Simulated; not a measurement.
# honeycomb BeO on Os(0001): work function and capacitance, part 4 of 5

Aim: how a film of honeycomb BeO changes the work function of Os(0001), and how thick it looks to a field.

Plane-wave DFT, PBEsol-D3(BJ), built-in PAW.

So far. Step 8 (Field on, atoms free, 6 atoms, units 1, field -0.1 V/Å): The dipole is -0.0234 e·Å. Step 9 (Response with the atoms relaxed): From the metal's top layer to the film's top atom it is 3.4 Å, gap included. Seen from far outside, the potential is that of a bare conductor whose surface lies 0.87 Å over the top atom: the vacuum-equivalent thickness, -0.87 Å.

### Step 10. Film on the metal, relaxed, 8 atoms, units 2

This step: plane-wave DFT, PBEsol-D3(BJ), built-in PAW.

System of this step: 2 units of honeycomb BeO on Os(0001). The cell holds 8 atoms: 4 Os, 2 O and 2 Be. Its edges and angles: a = 2.680 Å, b = 2.680 Å, c = 30.606 Å, α = 90.0°, β = 90.0°, γ = 120.0°. Regions: metal, 4 atoms (4 Os); film, 4 atoms (2 O and 2 Be). Vacuum lies along c.

The next thickness, treated alike, to see whether the work function has settled and what the added layers screen.

input.yaml

```yaml
crystal:
  lattice:
    - [2.68, 0.0, 0.0]
    - [-1.34, 2.3209480821, 0.0]
    - [0.0, 0.0, 30.6056653321]
  atoms:
    - { symbol: Os, position: [0.33333333, 0.66666667, 0.2940632037] }
    - { symbol: Os, position: [0.0, 0.0, 0.3660070226] }
    - { symbol: Os, position: [0.33333333, 0.66666667, 0.4379508415] }
    - { symbol: Os, position: [0.0, 0.0, 0.5098946604] }
    - { symbol: O, position: [0.33333334, 0.66666666, 0.6111830973] }
    - { symbol: Be, position: [0.0, 0.0, 0.6111830973] }
    - { symbol: O, position: [0.66666667, 0.33333333, 0.7059367963] }
    - { symbol: Be, position: [0.33333334, 0.66666666, 0.7059367963] }
kpoints:
  mp_grid: { grid: [18, 18, 1] }
hamiltonian:
  xc: pbesol
  dispersion: d3bj
scf:
  occupations: { method: fermi_dirac, width: 0.1 }
  convergence: { dr2_threshold: 1.0e-09 }
efield:
  axis: 3
  dipole_correction: true
  ramp_position: 0.97
  ramp_width: 0.06
relax:
  f_tol: 0.005
  max_steps: 90
  constraints: [{ sites: [0, 1] }]
output:
  dos: { projected: true, e_range: [-8, 6] }
  bader: true
  write_potential: true
  write_density: true
  volumetric_format: npy
  elf: true
```

Run with:

```console
$ dft run input.yaml --threads 4 --pin off --max-ram 12288MiB --backend cpu --events-out ev --progress --plain --runs-dir out
```

Numbers of over 12 decimals in the logs are rounded to 6 here.

Log:

```text
[...]
Crystal: 8 atoms, lattice volume = 190.372 Å³
Basis set: ecut = 420 eV, 3769 PW (Γ), exchange–correlation on 36×36×432 points (8 copies of the dense FFT grid, shifted against one another)
Bands: 48, of which v1, the nominal top of the filled ones, is band 40 counted from 1 (39 counted from 0)
Symmetry: 6 space group operations
[...]
k-points: 37 of 324 (time reversal used)
[...]
SCF iter   1: F=—  HF=-46311.762771 eV  |F-HF|=—  |Δ(HF+E_count)|=         —  Δρ=1.06e-2  dr2=2.43e0  ethr=1.77e-3  p=0.086 e·Å  D=8.14e-2 V/Å  ΔV_dip=-2.49 eV  dr2_dipole=9.38e-1  V_vac-E_F(+/−)=3.01/5.50 eV  ⟨swp⟩=8.5  Hψ=8313  notcnv=0
[...]
SCF iter  11: F=-46311.703786 eV  HF=-46311.703786 eV  |F-HF|=5.82e-10  |Δ(HF+E_count)|=   8.16e-9  Δρ=2.25e-7  dr2=2.50e-10  ethr=1.25e-12  p=0.033 e·Å  D=3.17e-2 V/Å  ΔV_dip=-0.97 eV  dr2_dipole=3.06e-12  V_vac-E_F(+/−)=4.59/5.56 eV  ⟨swp⟩=10.3  Hψ=11602  notcnv=0
SCF 1 converged in 11 iterations: F = -46311.703786 eV  dr2 = 2.50e-10
[...]
relax step   1: F+E_penalty+E_count = -46311.70378568 eV  Δ(F+E_penalty+E_count) = +0.000e0 eV  max|allowed force component| = 1.494e0 eV/Å  Δτ_max = 0.0000 Å  (11 SCF iters, accepted)
[...]
SCF iter  11: F=-46311.786882 eV  HF=-46311.786882 eV  |F-HF|=3.35e-10  |Δ(HF+E_count)|=   2.02e-9  Δρ=2.27e-7  dr2=9.28e-11  ethr=1.25e-12  p=0.003 e·Å  D=3.18e-3 V/Å  ΔV_dip=-0.10 eV  dr2_dipole=9.92e-13  V_vac-E_F(+/−)=5.44/5.54 eV  ⟨swp⟩=10.4  Hψ=11669  notcnv=0
SCF 2 converged in 11 iterations: F = -46311.786882 eV  dr2 = 9.28e-11
[...]
relax step   2: F+E_penalty+E_count = -46311.78688181 eV  Δ(F+E_penalty+E_count) = -8.310e-2 eV  max|allowed force component| = 1.064e0 eV/Å  Δτ_max = 0.1980 Å  (11 SCF iters, accepted)
[...]
SCF iter  11: F=-46311.815771 eV  HF=-46311.815771 eV  |F-HF|=4.51e-9  |Δ(HF+E_count)|=   8.25e-9  Δρ=2.91e-7  dr2=4.08e-10  ethr=1.25e-12  p=0.008 e·Å  D=7.44e-3 V/Å  ΔV_dip=-0.23 eV  dr2_dipole=1.90e-12  V_vac-E_F(+/−)=5.33/5.56 eV  ⟨swp⟩=10.2  Hψ=12131  notcnv=0
SCF 3 converged in 11 iterations: F = -46311.815771 eV  dr2 = 4.08e-10
relax step   3: F+E_penalty+E_count = -46311.81577114 eV  Δ(F+E_penalty+E_count) = -2.889e-2 eV  max|allowed force component| = 1.207e-1 eV/Å  Δτ_max = 0.1791 Å  (11 SCF iters, accepted)
[...]
relax step   4: F+E_penalty+E_count = -46311.82028458 eV  Δ(F+E_penalty+E_count) = -4.513e-3 eV  max|allowed force component| = 6.963e-2 eV/Å  Δτ_max = 0.1020 Å  (11 SCF iters, accepted)
SCF iter   1: F=—  HF=-46311.820365 eV  |F-HF|=—  |Δ(HF+E_count)|=         —  Δρ=4.26e-4  dr2=5.09e-4  ethr=9.26e-6  p=0.007 e·Å  D=6.28e-3 V/Å  ΔV_dip=-0.19 eV  dr2_dipole=8.68e-5  V_vac-E_F(+/−)=5.37/5.56 eV  ⟨swp⟩=3.0  Hψ=3840  notcnv=0  defer=1
[...]
SCF iter   8: F=-46311.820644 eV  HF=-46311.820644 eV  |F-HF|=7.28e-12  |Δ(HF+E_count)|=   4.04e-9  Δρ=2.70e-7  dr2=1.92e-10  ethr=1.25e-12  p=0.010 e·Å  D=9.18e-3 V/Å  ΔV_dip=-0.28 eV  dr2_dipole=2.76e-11  V_vac-E_F(+/−)=5.28/5.56 eV  ⟨swp⟩=9.6  Hψ=11318  notcnv=0
SCF 5 converged in 8 iterations: F = -46311.820644 eV  dr2 = 1.92e-10
relax step   5: F+E_penalty+E_count = -46311.82064428 eV  Δ(F+E_penalty+E_count) = -3.597e-4 eV  max|allowed force component| = 3.090e-3 eV/Å  Δτ_max = 0.0076 Å  (8 SCF iters, accepted)
[...]
SCF converged after 8 iterations
Free energy (F): -46311.820644 eV
[...]
Internal energy: -46311.714002 eV  (E = F + TS)
E sigma→0 (E₀):  -46311.767323 eV
Entropy (-TS):   -0.106642 eV (-13.330 meV/atom)
Fermi energy:    5.643149 eV
Dipole field:    D = 0.009185 V/Å  (p = 0.009663 e·Å, saw-weighted, corrected)
Work function:   Φ+ = 5.2761 eV   Φ− = 5.5572 eV
[...]
--- Forces (eV/Å), atoms counted from 1 ---
  atom   1  Os     0.00000000    -0.00000000     1.11051176
  atom   2  Os    -0.00000000     0.00000000    -1.11164162
  atom   3  Os     0.00000000    -0.00000000     0.00177151
  atom   4  Os     0.00000000     0.00000000    -0.00026006
  atom   5  O      0.00000000    -0.00000000     0.00136279
  atom   6  Be     0.00000000    -0.00000000    -0.00229670
  atom   7  O      0.00000000    -0.00000000     0.00309047
  atom   8  Be     0.00000000    -0.00000000    -0.00254643
  max |Σ_I F_I| component: 8.29e-6 eV/Å
--- Band table (eV; the first three rows and the last of 37) ---
  k-point 0: bands = [... 36 lower, 3.3677, 3.4414, 3.4414, 4.8933, 4.8933, 5.0201, 5.9579, 6.2018, ... 4 higher]
  k-point 1: bands = [... 36 lower, 3.3290, 3.3886, 3.4692, 4.6915, 4.8394, 4.9941, 5.5071, 6.1582, ... 4 higher]
  k-point 2: bands = [... 36 lower, 3.2793, 3.5220, 3.7613, 4.2388, 4.6733, 4.7491, 5.2250, 6.0514, ... 4 higher]
  k-point 36: bands = [... 36 lower, 3.9019, 4.0781, 4.8331, 6.5621, 6.5762, 6.6439, 7.3654, 7.4594, ... 4 higher]
--- Relaxed structure (5 steps of the walk, 5 accepted, 0 SCFs on fresh bases) ---
  F+E_penalty+E_count = -46311.82064428 eV   max|allowed force component| = 3.090e-3 eV/Å
  atoms:
    - { symbol: Os, position: [0.333333, 0.666667, 0.2940632037] }
[...]
- { symbol: Os, position: [0.333333, 0.666667, 0.436420] }
[...]
- { symbol: O, position: [0.333333, 0.666667, 0.614399] }
    - { symbol: Be, position: [6.9092359899632005e-18, -3.700743422310368e-17, 0.613928] }
    - { symbol: O, position: [0.666667, 0.333333, 0.705591] }
    - { symbol: Be, position: [0.333333, 0.666667, 0.704883] }
--- Bader charges: 8 sites ---
  site symbol  charge [e]  shift [e]
     0     Os     -0.0618     0.0001
     1     Os      0.0533     0.0001
     2     Os      0.0753     0.0000
     3     Os     -0.0673     0.0000
     4      O     -1.7227     0.0003
     5     Be      1.7242     0.0003
     6      O     -1.7256     0.0003
     7     Be      1.7246     0.0003
  estimated error of the sums over rays = 4.3e-4 e
```

The job ended after 63 s (4 threads of Arm Neoverse V1, shared host; peak memory 0.72 GiB; 4.1 min of CPU time).

Relaxation path:

```csv
step,energy less that of the first step (eV),largest force component (eV/Å)
1,0.0000,1.4943
2,-0.0831,1.0641
3,-0.1120,0.1207
4,-0.1165,0.0696
5,-0.1169,0.0031
```

The run keeps the 6 symmetry operations that it works with, so distortions that break them were not tested.

The atoms that moved most (Å):

```csv
atom,dx,dy,dz,length
Os4,0.000,0.000,-0.150,0.150
O5,0.000,0.000,0.098,0.098
Be6,0.000,0.000,0.084,0.084
Os3,0.000,0.000,-0.047,0.047
Be8,0.000,0.000,-0.032,0.032
O7,0.000,0.000,-0.011,0.011
```

This step gave:

* energy at zero smearing: -46311.7673 eV
* work function, upper face: 5.276 eV
* dipole along the normal: 0.009663 e·Å
* step between the vacuum levels: -0.2811 eV

The density of states has structure finer than the step of the table below, so its rows give means over 0.2 eV, whole bins alone (the curve runs from -8 to 1.54 eV). Peaks (eV: height): -4.00: 9.96, -3.79: 12.0, -2.88: 11.3, -2.67: 12.9, -2.56: 10.7, -2.35: 11.3, -2.07: 9.72.

Density of states against energy, zero at the Fermi level; means over each step:

energy (eV), density of states (states/eV a cell) and a bar from the least value:
```
     -7.8        2.2 
     -7.6        2.6 #
     -7.4        3.0 ###
     -7.2        3.4 #####
     -7.0        3.2 ####
     -6.8        3.6 #####
     -6.6        5.4 #############
     -6.4        4.7 ##########
     -6.2        6.7 #################
     -6.0        5.3 ############
     -5.8        4.3 ########
     -5.6        4.6 #########
     -5.4        4.8 ##########
     -5.2        7.1 ###################
     -5.0        4.3 ########
     -4.8        6.8 ##################
     -4.6        5.0 ###########
     -4.4        6.1 ###############
     -4.2        5.7 ##############
     -4.0        6.8 ##################
     -3.8        8.4 ########################
     -3.6        8.8 ##########################
     -3.4        7.4 ####################
     -3.2        7.1 ###################
     -3.0        6.8 ##################
     -2.8        9.8 ##############################
     -2.6        9.5 #############################
     -2.4        8.8 ##########################
     -2.2        7.2 ####################
     -2.0        8.0 #######################
     -1.8        5.7 ##############
     -1.6        5.7 ##############
     -1.4        3.1 ###
     -1.2        2.9 ###
     -1.0        2.6 #
     -0.8        3.3 ####
     -0.6        3.7 ######
     -0.4        4.7 ##########
     -0.2        3.7 ######
      0.0        3.0 ###
      0.2        2.8 ##
      0.4        4.3 ########
      0.6        3.3 ####
      0.8        3.7 ######
      1.0        3.2 ####
      1.2        3.6 #####
      1.4        4.5 #########
```

Projected DOS per atom over height of the atomic layer and energy from the Fermi level. Layers: Os Os Os Os BeO BeO from below.

Ten even steps from '0' (0.00 states/eV) to '9' (2.16 states/eV), each cell a mean:
```
544500
433400
533400
422400
533500
432400
421300
643501
744713
966823
445633
655523
444434
233242
444431
454411
333311
344313
245330
145200
145200
023100
```
Columns: height of the atomic layer (Å) from 9 to 21.6 (not evenly spaced); rows upwards: energy from the Fermi level (eV) from -7.95 to 1.51.

Valence density in the ca plane at fractional y = 0.667, with atoms of Os and O and Be within 0.2 Å of it. It is the smooth field of the valence electrons, not physical close to the nuclei.

Ten steps, logarithmic in the rise over the least value, from '0' (0.0 e/Å³) to '9' (7.8 e/Å³), each cell a mean:
```
67643344434567642111123321113454210000000000
67643344434566642111123321113454210000000000
55544466644455532111245431113443210000000000
44444689864444432112467642112333210000000000
33334799974333322112589863111222100000000000
33334799974333322112589863111222100000000000
44444689864444432112468752112333200000000000
55544466644455532111345431113443210000000000
```
Columns run along c (16.0 Å, from fractional 0.35 to 0.88 of the cell), rows up along a (2.7 Å). Atoms in or near the plane, at fractional coordinates: Os at (0.44, 0.33), O at (0.61, 0.33), Be at (0.70, 0.33).

Electrostatic potential energy in the ca plane at fractional y = 0.667, with atoms of Os and O and Be within 0.2 Å of it. With pseudopotentials it is smooth inside the atoms' cores, unlike the true potential.

Ten even steps from '0' (-49 eV) to '9' (11 eV), each cell a mean:
```
88887435788878886446899999888999998999999999
78887435788878886446899999888999998899999999
45788656887546787657899999889999988899999999
02588878874102688888999998547999975689999999
00378888872000478889999996214999841269999999
00378888872000478889999996114999841268999999
01588878874101588888999998446999864589999999
45788656887445787667899999888999988899999999
```
Columns run along c (16.0 Å, from fractional 0.30 to 0.82 of the cell; values clipped at the 3rd and 97th percentile), rows up along a (2.7 Å). Atoms in or near the plane, at fractional coordinates: Os at (0.44, 0.33), O at (0.61, 0.33), Be at (0.70, 0.33).

ELF in the ca plane at fractional y = 0.667, with atoms of Os and O and Be within 0.2 Å of it. It is the smooth field of the valence electrons, not physical close to the nuclei.

Ten even steps from '0' (0.00) to '9' (0.81), each cell a mean:
```
45433434344355432100123320026888631000000000
45433444344345432100123320026888631000000000
34334345434334433101578852025787521000000000
33344478743433443103899984013444310000000000
33443675763444554104995896100000000000000000
33443675763444554104995896100000000000000000
33343478753433443103899994012333210000000000
34334345434334433102589862015787520000000000
```
Columns run along c (16.0 Å, from fractional 0.35 to 0.88 of the cell), rows up along a (2.7 Å). Atoms in or near the plane, at fractional coordinates: Os at (0.44, 0.33), O at (0.61, 0.33), Be at (0.70, 0.33).

The relaxation took 5 steps and lowered the energy by 0.12 eV; the largest force on the free atoms ends at 0.0031 eV/Å.

The work function is now 5.28 eV, -0.24 eV from the bare metal.

### Step 11. Single point, 8 atoms, units 2, field 0.1 V/Å

input.yaml

```yaml
crystal:
  lattice:
    - [2.68, 0.0, 0.0]
    - [-1.34, 2.3209480821, 0.0]
    - [0.0, 0.0, 30.6056653321]
  atoms:
    - { symbol: Os, position: [0.3333333333, 0.6666666667, 0.2940632037] }
    - { symbol: Os, position: [0.0, 0.0, 0.3660070226] }
    - { symbol: Os, position: [0.3333333333, 0.6666666667, 0.4364195567] }
    - { symbol: Os, position: [0.0, 0.0, 0.5050041313] }
    - { symbol: O, position: [0.3333333333, 0.6666666667, 0.6143992666] }
    - { symbol: Be, position: [0.0, 0.0, 0.6139276184] }
    - { symbol: O, position: [0.6666666667, 0.3333333333, 0.7055905624] }
    - { symbol: Be, position: [0.3333333333, 0.6666666667, 0.7048827475] }
kpoints:
  mp_grid: { grid: [18, 18, 1] }
hamiltonian:
  xc: pbesol
  dispersion: d3bj
scf:
  occupations: { method: fermi_dirac, width: 0.1 }
  convergence: { dr2_threshold: 1.0e-10 }
efield:
  axis: 3
  dipole_correction: true
  ramp_position: 0.9552
  ramp_width: 0.0729
  amplitude: 0.1
output:
  write_potential: true
  write_density: true
  volumetric_format: npy
```

Log:

```text
[...]
Crystal: 8 atoms, lattice volume = 190.372 Å³
Basis set: ecut = 420 eV, 3769 PW (Γ)
Bands: 48, of which v1, the nominal top of the filled ones, is band 40 counted from 1 (39 counted from 0)
Symmetry: 6 space group operations
[...]
k-points: 37 of 324 (time reversal used)
[...]
k-point 0: bands = [... 36 lower, 3.3058, 3.5249, 3.5249, 4.8313, 4.8313, 4.9523, 5.8987, 6.1397, ... 4 higher]
  k-point 1: bands = [... 36 lower, 3.3845, 3.4072, 3.4720, 4.6282, 4.7774, 4.9266, 5.4503, 6.0962, ... 4 higher]
  k-point 2: bands = [... 36 lower, 3.3235, 3.4600, 3.6993, 4.1754, 4.6095, 4.6871, 5.1670, 5.9893, ... 4 higher]
  k-point 36: bands = [... 36 lower, 3.9858, 4.0162, 4.7710, 6.4982, 6.5160, 6.5819, 7.3037, 7.3970, ... 4 higher]
[key lines of the parts left out:]
SCF converged after 22 iterations
Free energy (F): -46311.823923 eV
Fermi energy:    5.581501 eV
Dipole field:    D = 0.054409 V/Å  (p = 0.057241 e·Å, saw-weighted, corrected)
```

Wall time 21 s (4 threads); peak memory 0.69 GiB; 80 s of CPU time.

The dipole is 0.0572 e·Å.

### Step 12. Atoms held, 8 atoms, units 2, field -0.1 V/Å

Edit input.yaml of step 11 so:

```diff
@@ -27,3 +27,3 @@
   ramp_width: 0.0729
-  amplitude: 0.1
+  amplitude: -0.1
 output:
```

Log:

```text
[...]
Crystal: 8 atoms, lattice volume = 190.372 Å³
Basis set: ecut = 420 eV, 3769 PW (Γ)
Bands: 48, of which v1, the nominal top of the filled ones, is band 40 counted from 1 (39 counted from 0)
Symmetry: 6 space group operations
[...]
k-points: 37 of 324 (time reversal used)
[...]
k-point 0: bands = [... 36 lower, 3.3519, 3.4250, 3.4250, 4.9507, 4.9507, 5.0827, 6.0127, 6.2591, ... 4 higher]
  k-point 1: bands = [... 36 lower, 3.3094, 3.3784, 3.5265, 4.7500, 4.8968, 5.0566, 5.5598, 6.2156, ... 4 higher]
  k-point 2: bands = [... 36 lower, 3.3342, 3.5793, 3.8186, 4.2974, 4.7324, 4.8065, 5.2785, 6.1088, ... 4 higher]
  k-point 36: bands = [... 36 lower, 3.8117, 4.1354, 4.8905, 6.6213, 6.6318, 6.7013, 7.4224, 7.5172, ... 4 higher]
[key lines of the parts left out:]
SCF converged after 19 iterations
Free energy (F): -46311.821990 eV
Fermi energy:    5.700150 eV
Dipole field:    D = -0.035984 V/Å  (p = -0.037857 e·Å, saw-weighted, corrected)
```

Run time: 19 s. Hardware: 4 threads; peak memory 0.69 GiB; 73 s of CPU time.

The dipole is -0.0379 e·Å.

### Step 13. Field on, atoms free, 8 atoms, units 2, field 0.1 V/Å

The same pair of relaxations in the field for this thickness.

Edit input.yaml of step 12 so:

```diff
@@ -27,3 +27,7 @@
   ramp_width: 0.0729
-  amplitude: -0.1
+  amplitude: 0.1
+relax:
+  f_tol: 0.001
+  max_steps: 60
+  constraints: [{ sites: [0, 1] }]
 output:
```

Log:

```text
[...]
Crystal: 8 atoms, lattice volume = 190.372 Å³
Basis set: ecut = 420 eV, 3769 PW (Γ), exchange–correlation on 36×36×432 points (8 copies of the dense FFT grid, shifted against one another)
Bands: 48, of which v1, the nominal top of the filled ones, is band 40 counted from 1 (39 counted from 0)
Symmetry: 6 space group operations
[...]
k-points: 37 of 324 (time reversal used)
[...]
atoms:
    - { symbol: Os, position: [0.333333, 0.666667, 0.2940632037] }
[...]
- { symbol: Os, position: [0.333333, 0.666667, 0.436423] }
[...]
- { symbol: O, position: [0.333333, 0.666667, 0.614120] }
    - { symbol: Be, position: [-9.47730662952503e-18, -2.0816681711721796e-17, 0.613774] }
    - { symbol: O, position: [0.666667, 0.333333, 0.705488] }
    - { symbol: Be, position: [0.333333, 0.666667, 0.704934] }
[key lines of the parts left out:]
SCF converged after 6 iterations
Free energy (F): -46311.824165 eV
Fermi energy:    5.617026 eV
Dipole field:    D = 0.057900 V/Å  (p = 0.060914 e·Å, saw-weighted, corrected)
```

Elapsed: 47 s, on 4 threads; peak memory 0.63 GiB.

Relaxation path:

```csv
step,energy less that of the first step (eV),largest force component (eV/Å)
1,0.0000,0.0397
2,0.0000,0.0357
3,-0.0002,0.0024
4,-0.0002,0.0010
5,-0.0002,0.0001
```

The run keeps the 6 symmetry operations that it works with, so distortions that break them were not tested.

Final coordinates:

```xyz
8
Lattice="2.6800 0.0000 0.0000 -1.3400 2.3209 0.0000 0.0000 0.0000 30.6057" Properties=species:S:1:pos:R:3
Os    0.0000    1.5473    9.0000
Os    0.0000    0.0000   11.2019
Os    0.0000    1.5473   13.3570
Os    0.0000    0.0000   15.4558
O     0.0000    1.5473   18.7955
Be    0.0000    0.0000   18.7850
O     1.3400    0.7736   21.5919
Be    0.0000    1.5473   21.5750
```

The relaxation took 5 steps and lowered the energy by 1.8e-4 eV; the largest force on the free atoms ends at 6.9e-5 eV/Å.

The dipole is 0.0609 e·Å.

[end of part 4 of 5]

[Logs are printed without paths, hosts, clocks, repeated set-up lines and the standing remarks that a program may print on its own settings, such as how far it seeks lower states.]

[Hosts, paths, dates, database ids (printed as entryN), source tags and the programs' standing remarks are cut or masked in the printed files.]

[Maps of the electrostatic potential energy from the program leave out the sawtooth potential of an applied field or a dipole correction, so their vacuum need not be flat; planar profiles and work functions include it.]
